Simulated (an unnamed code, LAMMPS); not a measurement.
# A ladder of settings on glassy 29TiO2-71Al2O3 (mol %) (137 atoms), part 2 of 4

Aim: see how far forces, energy, pressure and gap of glassy 29TiO2-71Al2O3 (mol %) (137 atoms) move when the settings change, and what each change costs. A setting counts as converged where the r.m.s. difference of forces stays under 1 % of the r.m.s. force.

unnamed code; Kohn-Sham DFT, PBE, PAW (set soft_2), plane waves.

The cell: 9 Ti, 44 Al and 84 O. The quench rate of 100 K/ps is many orders above laboratory rates. The starting topology of bonds comes from the classical model. Only the Γ point is sampled in the main run, in a cell whose shortest periodic width is 11 Å.

So far. Step 4 (K-mesh 2×2×2): Forces differ from the reference by 3.9 meV/Å r.m.s., 0.37 % of their size, within a tolerance of 1 %; the energy by -0.68 meV/atom. It took 8 min and 11 cycles; the reference's time can't be set against it, since the two runs asked for unlike analyses.

## Step 5: Functional HSE06

HSE06 mixes in a quarter of exact exchange at short range, which counters self-interaction, at a higher cost.

This step: Kohn-Sham DFT, HSE06, PAW (set soft_2), plane waves (unnamed code).

Input file input.yaml:

```yaml
crystal:
  lattice:
    - [11.33062, 0.0, 0.0]
    - [0.0, 11.33062, 0.0]
    - [0.0, 0.0, 11.33062]
  atoms:
    [... the 137 atom lines of step 3 ...]
kpoints:
  mp_grid: { grid: [1, 1, 1] }
hamiltonian:
  xc: hse06
scf:
  occupations: { method: fixed }
output:
  forces: true
  stress: true
  populations: true
  dos:
    method: { smearing: { sigma: 0.1 } }
    de: 0.1
    projected: { site_lists: { Al: [Al], O: [O], Ti: [Ti] } }
  eigenvalues: true
```

Launch:

```
$ dft run input.yaml --threads 8 --pin off --max-ram 15872MiB --backend cpu --events-out ev --progress --plain --runs-dir out
```

The program printed:

```text
Warning: output.stress: scf.convergence.dr2_threshold = 1e-7 eV (the SCF's general default) is looser than the 1.6e-9 eV advised for a printed stress (1e-10 eV for each atom of the cell: 137, of which 16 are counted). What an SCF threshold leaves in a stress goes as its square root, and in the free energy as the threshold itself, and one threshold admits the most on a small cell: [...]
Warning: output.stress: scf.exx.energy_threshold = 1e-6 eV is looser than the 1.6e-7 eV advised for a stress under a hybrid functional (1e-8 eV for each atom of the cell: 137, of which 16 are counted). Every SCF of the exchange loop can meet its threshold on dr2 while the loop round them stops early: [...]
exact exchange: scf.exx.singularity resolves to wigner_seitz, which cuts the screened interaction at the faces of the exchange supercell's Wigner-Seitz cell, so that each pair interacts once, at the shortest of its separations (the periodic images that this leaves out come, [...]
[...]
davidson cushion auto → on  (no smearing: the cushion is to keep the highest requested band from converging to the state above it; pin scf.eigensolver.cushion to override)
Crystal: 137 atoms, lattice volume = 1454.658 Å³
Basis set: ecut = 420 eV, 28425 PW (Γ), exchange–correlation on 160×160×160 points (8 copies of the dense FFT grid, shifted against one another)
Bands: 509, of which v1, the nominal top of the filled ones, is band 372 counted from 1 (371 counted from 0)
Symmetry: 1 space group operations
[...]
k-points: 1
[...]
SCF iter   1: F=—  HF=-93981.191166 eV  |F-HF|=—  |Δ(HF+E_count)|=         —  Δρ=3.83e-3  dr2=2.33e-1  ethr=1.77e-3  ⟨swp⟩=10.0  Hψ=2589  notcnv=0
[...]
SCF iter   5: F=—  HF=-93981.215711 eV  |F-HF|=—  |Δ(HF+E_count)|=   6.40e-4  Δρ=3.40e-4  dr2=9.57e-4  ethr=1.27e-7  ⟨swp⟩=5.0  Hψ=2364  notcnv=0
SCF iter   6: F=-93981.216209 eV  HF=-93981.216142 eV  |F-HF|=6.74e-5  |Δ(HF+E_count)|=   4.30e-4  Δρ=1.38e-4  dr2=1.47e-4  ethr=1.27e-7  ⟨swp⟩=3.0  Hψ=1260  notcnv=0
SCF 1 stopped early in 6 iterations: F = -93981.216209 eV  dr2 = 1.47e-4
[...]
Exchange kernel: α = 0.2500, screened, ω = 0.2079 Å⁻¹, Wigner–Seitz truncation, v(0) = 959.5465 eV·Å³, q-mesh 1×1×1, nearest image of the exchange supercell L = 11.33 Å, pair-density grid 60×60×60, without the augmentation charges, whose exchange is taken in its separable form (sized by the pseudopotential files, [...]
Frozen-core exchange: fock
SCF iter   1: F=—  HF=-93989.068172 eV  |F-HF|=—  |Δ(HF+E_count)|=         —  Δρ=1.76e-2  dr2=7.17e0  ethr=1.98e-7  ⟨swp⟩=10.0  Hψ=3335  notcnv=0
[...]
SCF iter   7: F=—  HF=-93987.651789 eV  |F-HF|=—  |Δ(HF+E_count)|=   3.60e-3  Δρ=2.95e-4  dr2=1.33e-3  ethr=1.98e-7  ⟨swp⟩=5.0  Hψ=1427  notcnv=0
SCF iter   8: F=-93987.651473 eV  HF=-93987.651532 eV  |F-HF|=5.83e-5  |Δ(HF+E_count)|=   2.57e-4  Δρ=6.94e-5  dr2=1.35e-4  ethr=1.69e-7  ⟨swp⟩=4.0  Hψ=1219  notcnv=0
SCF 2 stopped early in 8 iterations: F = -93987.651473 eV  dr2 = 1.35e-4
  Residual-converged pass: ⟨swp⟩=4.0  Hψ=1618  notcnv=0  max |occ|·‖R‖ = 4.3e-6 eV (tolerance 6.7e-6 eV)  dr2=1.38e-4  dr2_onsite=7.54e-6  max |Δocc| = 0.0e0
[...]
hybrid outer 1: dexx = +3.812e-1 eV, tail = 7.48e-4 eV
[...]
Frozen-core exchange: fock
SCF iter   1: F=—  HF=-93987.644727 eV  |F-HF|=—  |Δ(HF+E_count)|=         —  Δρ=1.08e-4  dr2=1.93e-4  ethr=5.03e-7  ⟨swp⟩=6.0  Hψ=1180  notcnv=0
[...]
SCF iter   7: F=—  HF=-93987.644703 eV  |F-HF|=—  |Δ(HF+E_count)|=   8.27e-8  Δρ=1.46e-6  dr2=2.83e-8  ethr=9.89e-12  ⟨swp⟩=4.0  Hψ=1504  notcnv=0
SCF iter   8: F=-93987.644703 eV  HF=-93987.644703 eV  |F-HF|=1.60e-9  |Δ(HF+E_count)|=   7.33e-9  Δρ=4.56e-7  dr2=3.13e-9  ethr=7.71e-12 (applied; sched 3.70e-12)  ⟨swp⟩=3.0  Hψ=1126  notcnv=0
SCF 3 converged in 8 iterations: F = -93987.644703 eV  dr2 = 3.13e-9
[...]
hybrid outer 2: dexx = +1.014e-5 eV, tail = 1.18e-7 eV, Δε = 5.55e-3 eV (about 8.37e-5 eV left of the loop's levels), ΔF = 1.85e-2 eV/Å (tail 1.39e-3)
[...]
Frozen-core exchange: fock
SCF iter   1: F=—  HF=-93987.644703 eV  |F-HF|=—  |Δ(HF+E_count)|=         —  Δρ=1.39e-6  dr2=2.54e-8  ethr=7.92e-11  ⟨swp⟩=13.0  Hψ=1353  notcnv=0
[...]
SCF iter   2: F=-93987.644703 eV  HF=-93987.644703 eV  |F-HF|=1.70e-9  |Δ(HF+E_count)|=   6.42e-9  Δρ=4.89e-7  dr2=2.72e-9  ethr=7.76e-12 (applied; sched 3.03e-12)  ⟨swp⟩=3.0  Hψ=1130  notcnv=0
SCF 4 converged in 2 iterations: F = -93987.644703 eV  dr2 = 2.72e-9
[...]
hybrid SCF converged: 3 outer / 18 inner (+6 warm-up), last move |dexx| = 2.93e-9 eV, tail = 6.21e-9 eV
Stability not checked: this state was not tested for a lower state beside it, because the functional holds exact exchange (a hybrid, or Hartree-Fock), whose exchange loop this test does not read (fock_operator; see scf.lower_state_search)
Free energy (F): -93987.644703 eV
Frozen-core exchange: fock
[...]
Internal energy: -93987.644703 eV  (E = F + TS)
E sigma→0 (E₀):  -93987.644703 eV
Fermi energy:    5.220709 eV
[...]
Σ components = -93987.644703   (vs F -93987.644703, Δ=1.46e-11)
--- Forces (eV/Å), atoms counted from 1 ---
  atom   1  Ti     0.11518240     0.88030310    -0.57881870
  atom   2  Ti    -0.70530703     1.04951625     0.06834764
  atom   3  Ti    -0.25651721    -0.73738597     1.43119741
  atom   4  Ti    -1.36167819    -0.27614750    -1.30432984
[...]
atom 137  O     -0.72506546    -0.33253412     0.82029023
  max |Σ_I F_I| component: 5.39e-5 eV/Å
--- Stress (GPa, compression-positive) ---
        3.086812      -0.887515      -0.681011
       -0.887512       4.648290       1.179813
       -0.681010       1.179814       6.056321
  P = ⅓ Tr σ = 4.5971 GPa (45.971 kbar)
--- Band table (eV) ---
[...]
--- Löwdin populations: 137 sites ---
  site symbol       q [e]
     0     Ti     10.3894
     1     Ti     10.4257
     2     Ti     10.3137
[...]
136      O      6.7075
  spilling = 0.007520 (of n_electrons = 744.000000)
```

The job ended after 11 min (8 threads of Arm Neoverse N1, shared host; peak memory 6.3 GiB).

The program notes that the exchange threshold is loose for the stress and the SCF threshold is loose for the stress.

Forces differ from the reference by 119 meV/Å r.m.s., 11 % of their size; the pressure by -6.3 GPa and the gap by +1.7 eV. It took 11 min and 24 cycles; the reference's time can't be set against it, since the two runs asked for unlike analyses.

Read from the output:

```
free energy                                      : -93987.6447 eV
free energy per atom                             : -686.0412 eV/atom
SCF cycles                                       : 24
pressure                                         : 4.597 GPa
r.m.s. force component                           : 1.056 eV/Å
longest force                                    : 4.21 eV/Å
Fermi energy                                     : 5.221 eV
gap (highest filled to lowest empty level) : 3.95 eV
spilling of the projection                       : 0.00752
```

Length of the force by element and coordination:

| element | coordination | atoms | mean length of the force (eV/Å) | spread | least | most |
| --- | --- | --- | --- | --- | --- | --- |
| Al | all | 44 | 1.95 | 0.884 | 0.351 | 4.21 |
| Al | 4 | 24 | 2.13 | 1.03 | 0.351 | 4.21 |
| Al | 5 | 15 | 1.74 | 0.583 | 1.02 | 3.33 |
| Al | 6 | 5 | 1.67 | 0.618 | 0.922 | 2.64 |
| O | all | 84 | 1.50 | 0.653 | 0.436 | 4.11 |
| O | 2 | 13 | 1.40 | 0.467 | 0.599 | 2.27 |
| O | 3 | 61 | 1.55 | 0.711 | 0.436 | 4.11 |
| O | 4 | 10 | 1.38 | 0.420 | 0.548 | 1.91 |
| Ti | all | 9 | 1.77 | 0.622 | 0.954 | 3.10 |
| Ti | 4 | 1 | 1.27 | 0 | 1.27 | 1.27 |
| Ti | 5 | 4 | 1.42 | 0.415 | 0.954 | 1.91 |
| Ti | 6 | 4 | 2.24 | 0.537 | 1.63 | 3.10 |

Löwdin charges by element and coordination (they lack the spilled electrons, 0.041 e an atom on average):

| element | coordination | atoms | mean charge (e) | spread | least | most |
| --- | --- | --- | --- | --- | --- | --- |
| Al | all | 44 | 1.38 | 0.0384 | 1.30 | 1.47 |
| Al | 4 | 24 | 1.41 | 0.0283 | 1.35 | 1.47 |
| Al | 5 | 15 | 1.35 | 0.0223 | 1.31 | 1.39 |
| Al | 6 | 5 | 1.34 | 0.0231 | 1.30 | 1.37 |
| O | all | 84 | -0.829 | 0.065 | -0.926 | -0.589 |
| O | 2 | 13 | -0.785 | 0.0994 | -0.926 | -0.589 |
| O | 3 | 61 | -0.838 | 0.0532 | -0.895 | -0.708 |
| O | 4 | 10 | -0.829 | 0.0481 | -0.879 | -0.725 |
| Ti | all | 9 | 1.61 | 0.0344 | 1.57 | 1.69 |
| Ti | 4 | 1 | 1.57 | 0 | 1.57 | 1.57 |
| Ti | 5 | 4 | 1.61 | 0.0117 | 1.60 | 1.63 |
| Ti | 6 | 4 | 1.62 | 0.0453 | 1.57 | 1.69 |

States in the cell by windows of 1 eV, zero at the Fermi level; the larger projections on atomic orbitals stand beside the total:

| from (eV) | to (eV) | total | O p | Ti d | Al p |
| --- | --- | --- | --- | --- | --- |
| -10 | -9 | 0.0 | 0.0 | 0.0 | 0.0 |
| -9 | -8 | 1.5 | 1.2 | 0.0 | 0.1 |
| -8 | -7 | 16.1 | 12.2 | 0.3 | 1.0 |
| -7 | -6 | 45.5 | 34.6 | 1.3 | 3.4 |
| -6 | -5 | 62.2 | 48.4 | 2.8 | 6.4 |
| -5 | -4 | 77.6 | 63.1 | 4.3 | 6.5 |
| -4 | -3 | 86.9 | 75.0 | 3.7 | 4.8 |
| -3 | -2 | 84.8 | 76.8 | 2.6 | 2.8 |
| -2 | -1 | 76.3 | 71.5 | 1.3 | 1.7 |
| -1 | 0 | 50.8 | 48.3 | 0.6 | 0.8 |
| 0 | 1 | 2.3 | 2.2 | 0.0 | 0.0 |
| 1 | 3 | 0.0 | 0.0 | 0.0 | 0.0 |
| 3 | 4 | 1.1 | 0.1 | 1.0 | 0.0 |
| 4 | 5 | 23.2 | 2.8 | 18.9 | 0.5 |

With fixed occupations the program's Fermi level is the highest filled level; weight inside the gap is the broadening of levels at its edges.

Between -26 and -10 eV lie 168 more states.

The stored curve holds about 672 of the 744 electrons; the rest, give or take the few that broadening carries across the Fermi level, lie in deeper levels below its range.

The levels nearest the highest filled one (over half full), pooled over k-points and spins:

| level less the highest filled one (eV) | occupation |
| --- | --- |
| -0.314 | 2 |
| -0.293 | 2 |
| -0.255 | 2 |
| -0.195 | 2 |
| -0.0576 | 2 |
| 0 | 2 |
| 3.95 | 0 |
| 4.28 | 0 |
| 4.39 | 0 |
| 4.42 | 0 |
| 4.46 | 0 |
| 4.53 | 0 |

## Step 6: R2SCAN+rVV10 (500 eV)

The model changes to r2SCAN+rVV10: the semilocal functional is swapped along with the treatment of dispersion, so the differences belong to both. Besides, the cutoff goes from 420 to 500 eV.

This step: Kohn-Sham DFT, r2SCAN+rVV10, PAW (set soft_2), plane waves (unnamed code).

Changes to input.yaml since step 5:

```diff
@@ -10,3 +10,4 @@
 hamiltonian:
-  xc: hse06
+  xc: r2scan
+  dispersion: rvv10
 scf:
@@ -18,3 +19,3 @@
   dos:
-    method: { smearing: { sigma: 0.1 } }
+    method: { smearing: { sigma: 0.08 } }
     de: 0.1
```

The program printed:

```text
[...]
Crystal: 137 atoms, lattice volume = 1454.658 Å³
Basis set: ecut = 500 eV, 37073 PW (Γ), exchange–correlation on 384×384×384 points (64 copies of the dense FFT grid, shifted against one another)
Bands: 509, of which v1, the nominal top of the filled ones, is band 372 counted from 1 (371 counted from 0)
Symmetry: 1 space group operations
[...]
k-points: 1
[... 4 lines on functional and potentials left out ...]
rVV10 density: all electrons in the spheres
[...]
SCF iter   1: F=—  HF=-94224.595791 eV  |F-HF|=—  |Δ(HF+E_count)|=         —  Δρ=1.32e-2  dr2=3.30e0  dr2_τ=8.92e0  ethr=1.77e-3  ⟨swp⟩=5.0  Hψ=1800  notcnv=0  defer=134
[...]
SCF iter  11: F=—  HF=-94228.773091 eV  |F-HF|=—  |Δ(HF+E_count)|=   1.34e-7  Δρ=3.72e-6  dr2=2.17e-7  dr2_τ=2.68e-8  ethr=8.54e-11  ⟨swp⟩=2.0  Hψ=746  notcnv=0  defer=133
SCF iter  12: F=-94228.773091 eV  HF=-94228.773091 eV  |F-HF|=3.77e-9  |Δ(HF+E_count)|=   9.01e-9  Δρ=1.08e-6  dr2=2.30e-8  dr2_τ=2.07e-9  ethr=1.34e-11  ⟨swp⟩=14.0  Hψ=2901  notcnv=0
SCF 1 converged in 12 iterations: F = -94228.773091 eV  dr2 = 2.30e-8
[...]
SCF converged after 12 iterations
Free energy (F): -94228.773091 eV
[...]
Internal energy: -94228.773091 eV  (E = F + TS)
E sigma→0 (E₀):  -94228.773091 eV
Fermi energy:    6.008752 eV
[...]
Σ components = -94228.773091   (vs F -94228.773091, Δ=0.00e0)
--- Forces (eV/Å), atoms counted from 1 ---
  atom   1  Ti     0.17729402     1.06221791    -0.69450383
  atom   2  Ti    -0.76696028     1.05329352     0.17318782
  atom   3  Ti    -0.16424032    -0.72076535     1.32462413
  atom   4  Ti    -1.35833067    -0.16234259    -1.40027164
[...]
atom 137  O     -0.59996204    -0.42419970     1.11133011
  max |Σ_I F_I| component: 7.36e-5 eV/Å
--- Stress (GPa, compression-positive) ---
        2.987947      -0.977035      -0.610310
       -0.977032       4.563950       1.168636
       -0.610294       1.168596       5.982000
  P = ⅓ Tr σ = 4.5113 GPa (45.113 kbar)
--- Band table (eV) ---
[...]
--- Löwdin populations: 137 sites ---
  site symbol       q [e]
     0     Ti     10.4801
     1     Ti     10.5176
     2     Ti     10.4110
[...]
136      O      6.6918
  spilling = 0.007334 (of n_electrons = 744.000000)
```

Wall time 2.8 min (8 threads); peak memory 5.6 GiB; 22 min of CPU time.

Keys that differ from the reference: hamiltonian.dispersion = "rvv10" and hamiltonian.xc = "r2scan".

Forces differ from the reference by 71 meV/Å r.m.s., 6.7 % of their size; the pressure by -6.3 GPa and the gap by +0.36 eV. It took 2.8 min and 12 cycles; the reference's time can't be set against it, since the two runs asked for unlike analyses.

## Step 7: Functional LDA

LDA has no gradient correction and tends to overbind.

This step: Kohn-Sham DFT, LDA, PAW (set soft_2), plane waves (unnamed code).

Changes to input.yaml since step 6:

```diff
@@ -10,4 +10,3 @@
 hamiltonian:
-  xc: r2scan
-  dispersion: rvv10
+  xc: lda
 scf:
```

The program printed:

```text
[...]
Crystal: 137 atoms, lattice volume = 1454.658 Å³
Basis set: ecut = 420 eV, 28425 PW (Γ)
Bands: 509, of which v1, the nominal top of the filled ones, is band 372 counted from 1 (371 counted from 0)
Symmetry: 1 space group operations
[...]
k-points: 1
[...]
SCF iter   1: F=—  HF=-91446.342331 eV  |F-HF|=—  |Δ(HF+E_count)|=         —  Δρ=1.66e-2  dr2=3.83e0  ethr=1.77e-3  ⟨swp⟩=5.0  Hψ=1800  notcnv=0  defer=134
[...]
SCF iter  11: F=—  HF=-91445.306916 eV  |F-HF|=—  |Δ(HF+E_count)|=   3.59e-8  Δρ=4.49e-6  dr2=3.22e-7  ethr=1.86e-10  ⟨swp⟩=2.0  Hψ=746  notcnv=0  defer=133
SCF iter  12: F=-91445.306916 eV  HF=-91445.306916 eV  |F-HF|=4.60e-8  |Δ(HF+E_count)|=   1.31e-8  Δρ=2.21e-6  dr2=8.58e-8  ethr=1.34e-11  ⟨swp⟩=16.0  Hψ=3172  notcnv=0
SCF 1 converged in 12 iterations: F = -91445.306916 eV  dr2 = 8.58e-8
[...]
SCF converged after 12 iterations
Free energy (F): -91445.306916 eV
[...]
Internal energy: -91445.306916 eV  (E = F + TS)
E sigma→0 (E₀):  -91445.306916 eV
Fermi energy:    6.012680 eV
[...]
Σ components = -91445.306916   (vs F -91445.306916, Δ=0.00e0)
--- Forces (eV/Å), atoms counted from 1 ---
  atom   1  Ti     0.12491386     1.04799531    -0.57122097
  atom   2  Ti    -0.62649370     0.98503599     0.07583658
  atom   3  Ti    -0.17239790    -0.70114485     1.24654822
  atom   4  Ti    -1.22617262    -0.13886818    -1.36270858
[...]
atom 137  O     -0.63919618    -0.34929028     0.84857280
  max |Σ_I F_I| component: 1.40e-4 eV/Å
--- Stress (GPa, compression-positive) ---
       -0.736814      -0.851891      -0.601044
       -0.851891       0.983765       1.187834
       -0.601044       1.187834       2.081139
  P = ⅓ Tr σ = 0.7760 GPa (7.760 kbar)
--- Band table (eV) ---
[...]
--- Löwdin populations: 137 sites ---
  site symbol       q [e]
     0     Ti     10.6085
     1     Ti     10.6436
     2     Ti     10.5424
[...]
136      O      6.6292
  spilling = 0.007270 (of n_electrons = 744.000000)
```

Wall time 35 s (8 threads); peak memory 2.1 GiB; 4.4 min of CPU time.

Forces differ from the reference by 118 meV/Å r.m.s., 11 % of their size; the pressure by -10 GPa and the gap by -0.054 eV.

## Step 8: Support functions low

With localised support functions most steps grow linearly with size, though the diagonalisation grows faster unless the density matrix is cut; this run measures error and cost at this size.

This step: Kohn-Sham DFT, PBE, PAW (set soft_2), localised support functions (low) (unnamed code).

Changes to input.yaml since step 7:

```diff
@@ -10,5 +10,7 @@
 hamiltonian:
-  xc: lda
+  xc: pbe
 scf:
   occupations: { method: fixed }
+  eigensolver: { kind: { support_functions: { accuracy: low } } }
+  max_iter: 150
 output:
```

The program printed:

```text
Warning: scf.eigensolver.kind.support_functions: disabling space-group detection — the functions' gradient is summed over unrotated k-points, so no spatial operation reduces the k-mesh or symmetrises the density; time reversal is kept, so that k and −k are solved as one point where they differ and the mesh holds both, and exact exchange and, on two spinor components, a DFT+U term hold to it where the run has them: [...]
settings of this run that can trade accuracy for cost: scf.eigensolver.kind.support_functions; scf.eigensolver.kind.support_functions.accuracy: low [...]
[...]
Crystal: 137 atoms, lattice volume = 1454.658 Å³
Basis set: ecut = 420 eV, 28425 PW (Γ), exchange–correlation on 180×180×180 points (8 copies of the dense FFT grid, shifted against one another)
Bands: 447, of which v1, the nominal top of the filled ones, is band 372 counted from 1 (371 counted from 0)
Symmetry: 1 space group operations
k-points: 1
[...]
SCF iter   1: F=—  HF=-93980.674878 eV  |F-HF|=—  |Δ(HF+E_count)|=         —  Δρ=1.42e-1  dr2=5.60e2  ethr=1.00e-1
[...]
SCF iter  15: F=—  HF=-93981.891273 eV  |F-HF|=—  |Δ(HF+E_count)|=   1.55e-3  Δρ=3.14e-5  dr2=2.95e-5  ethr=1.04e-8  κ⁻¹=2.8e-4(r=7)
SCF iter  16: F=-93981.892611 eV  HF=-93981.892618 eV  |F-HF|=6.97e-6  |Δ(HF+E_count)|=   1.35e-3  Δρ=2.03e-5  dr2=1.02e-5  ethr=3.97e-9
SCF 1 converged in 16 iterations: F = -93981.920535 eV  dr2 = 1.02e-5
[...]
output.dos: on the support functions the solved levels are converged up to 5.931 eV from the Fermi level, so that the curves end at 5.457 eV, below the run's highest bands: a larger scf.n_extra_bands or scf.max_iter (beside forces or a stress its default or more) can extend them
SCF converged after 16 iterations
[...]
Free energy (F): -93981.920535 eV
[...]
Internal energy: -93981.920535 eV  (E = F + TS)
E sigma→0 (E₀):  -93981.920535 eV
Fermi energy:    6.396755 eV
[...]
Σ components = -93981.920535   (vs F -93981.920535, Δ=0.00e0)
--- Forces (eV/Å), atoms counted from 1 ---
  atom   1  Ti     0.17744139     1.08417852    -0.66641320
  atom   2  Ti    -0.74673406     1.03214191     0.18570539
  atom   3  Ti    -0.12406782    -0.73251367     1.22584066
  atom   4  Ti    -1.32576149    -0.15209780    -1.37716757
[...]
atom 137  O     -0.52997290    -0.35924641     1.03970392
  max |Σ_I F_I| component: 2.19e-3 eV/Å
--- Stress (GPa, compression-positive) ---
        9.459013      -0.980443      -0.519773
       -0.980439      10.944427       1.175166
       -0.519771       1.175167      12.128217
  P = ⅓ Tr σ = 10.8439 GPa (108.439 kbar)
--- Band table (eV) ---
[...]
--- Löwdin populations: 137 sites ---
  site symbol       q [e]
     0     Ti     10.5639
     1     Ti     10.6001
     2     Ti     10.4994
[...]
136      O      6.6563
  spilling = 0.007086 (of n_electrons = 744.000000)
[...]
```

Elapsed: 3.9 min, on 8 threads; peak memory 4.8 GiB; 31 min of CPU time.

The program notes that the band table was not solved further than the SCF left it and it switched symmetry off.

Keys that differ from the reference: support_functions.accuracy = "low" and scf.max_iter = 150.

Forces differ from the reference by 1.1 meV/Å r.m.s., 0.10 % of their size, well within a tolerance of 1 %; the energy by -4.8 meV/atom. It took 3.9 min and 16 cycles; the reference's time can't be set against it, since the two runs asked for unlike analyses.

[end of part 2 of 4]

[Logs are printed without paths, hosts, clocks, repeated set-up lines and the standing remarks that a program may print on its own settings, such as how far it seeks lower states.]

[Hosts, paths, dates, database ids (printed as entryN), source tags and the programs' standing remarks are cut or masked in the printed files.]
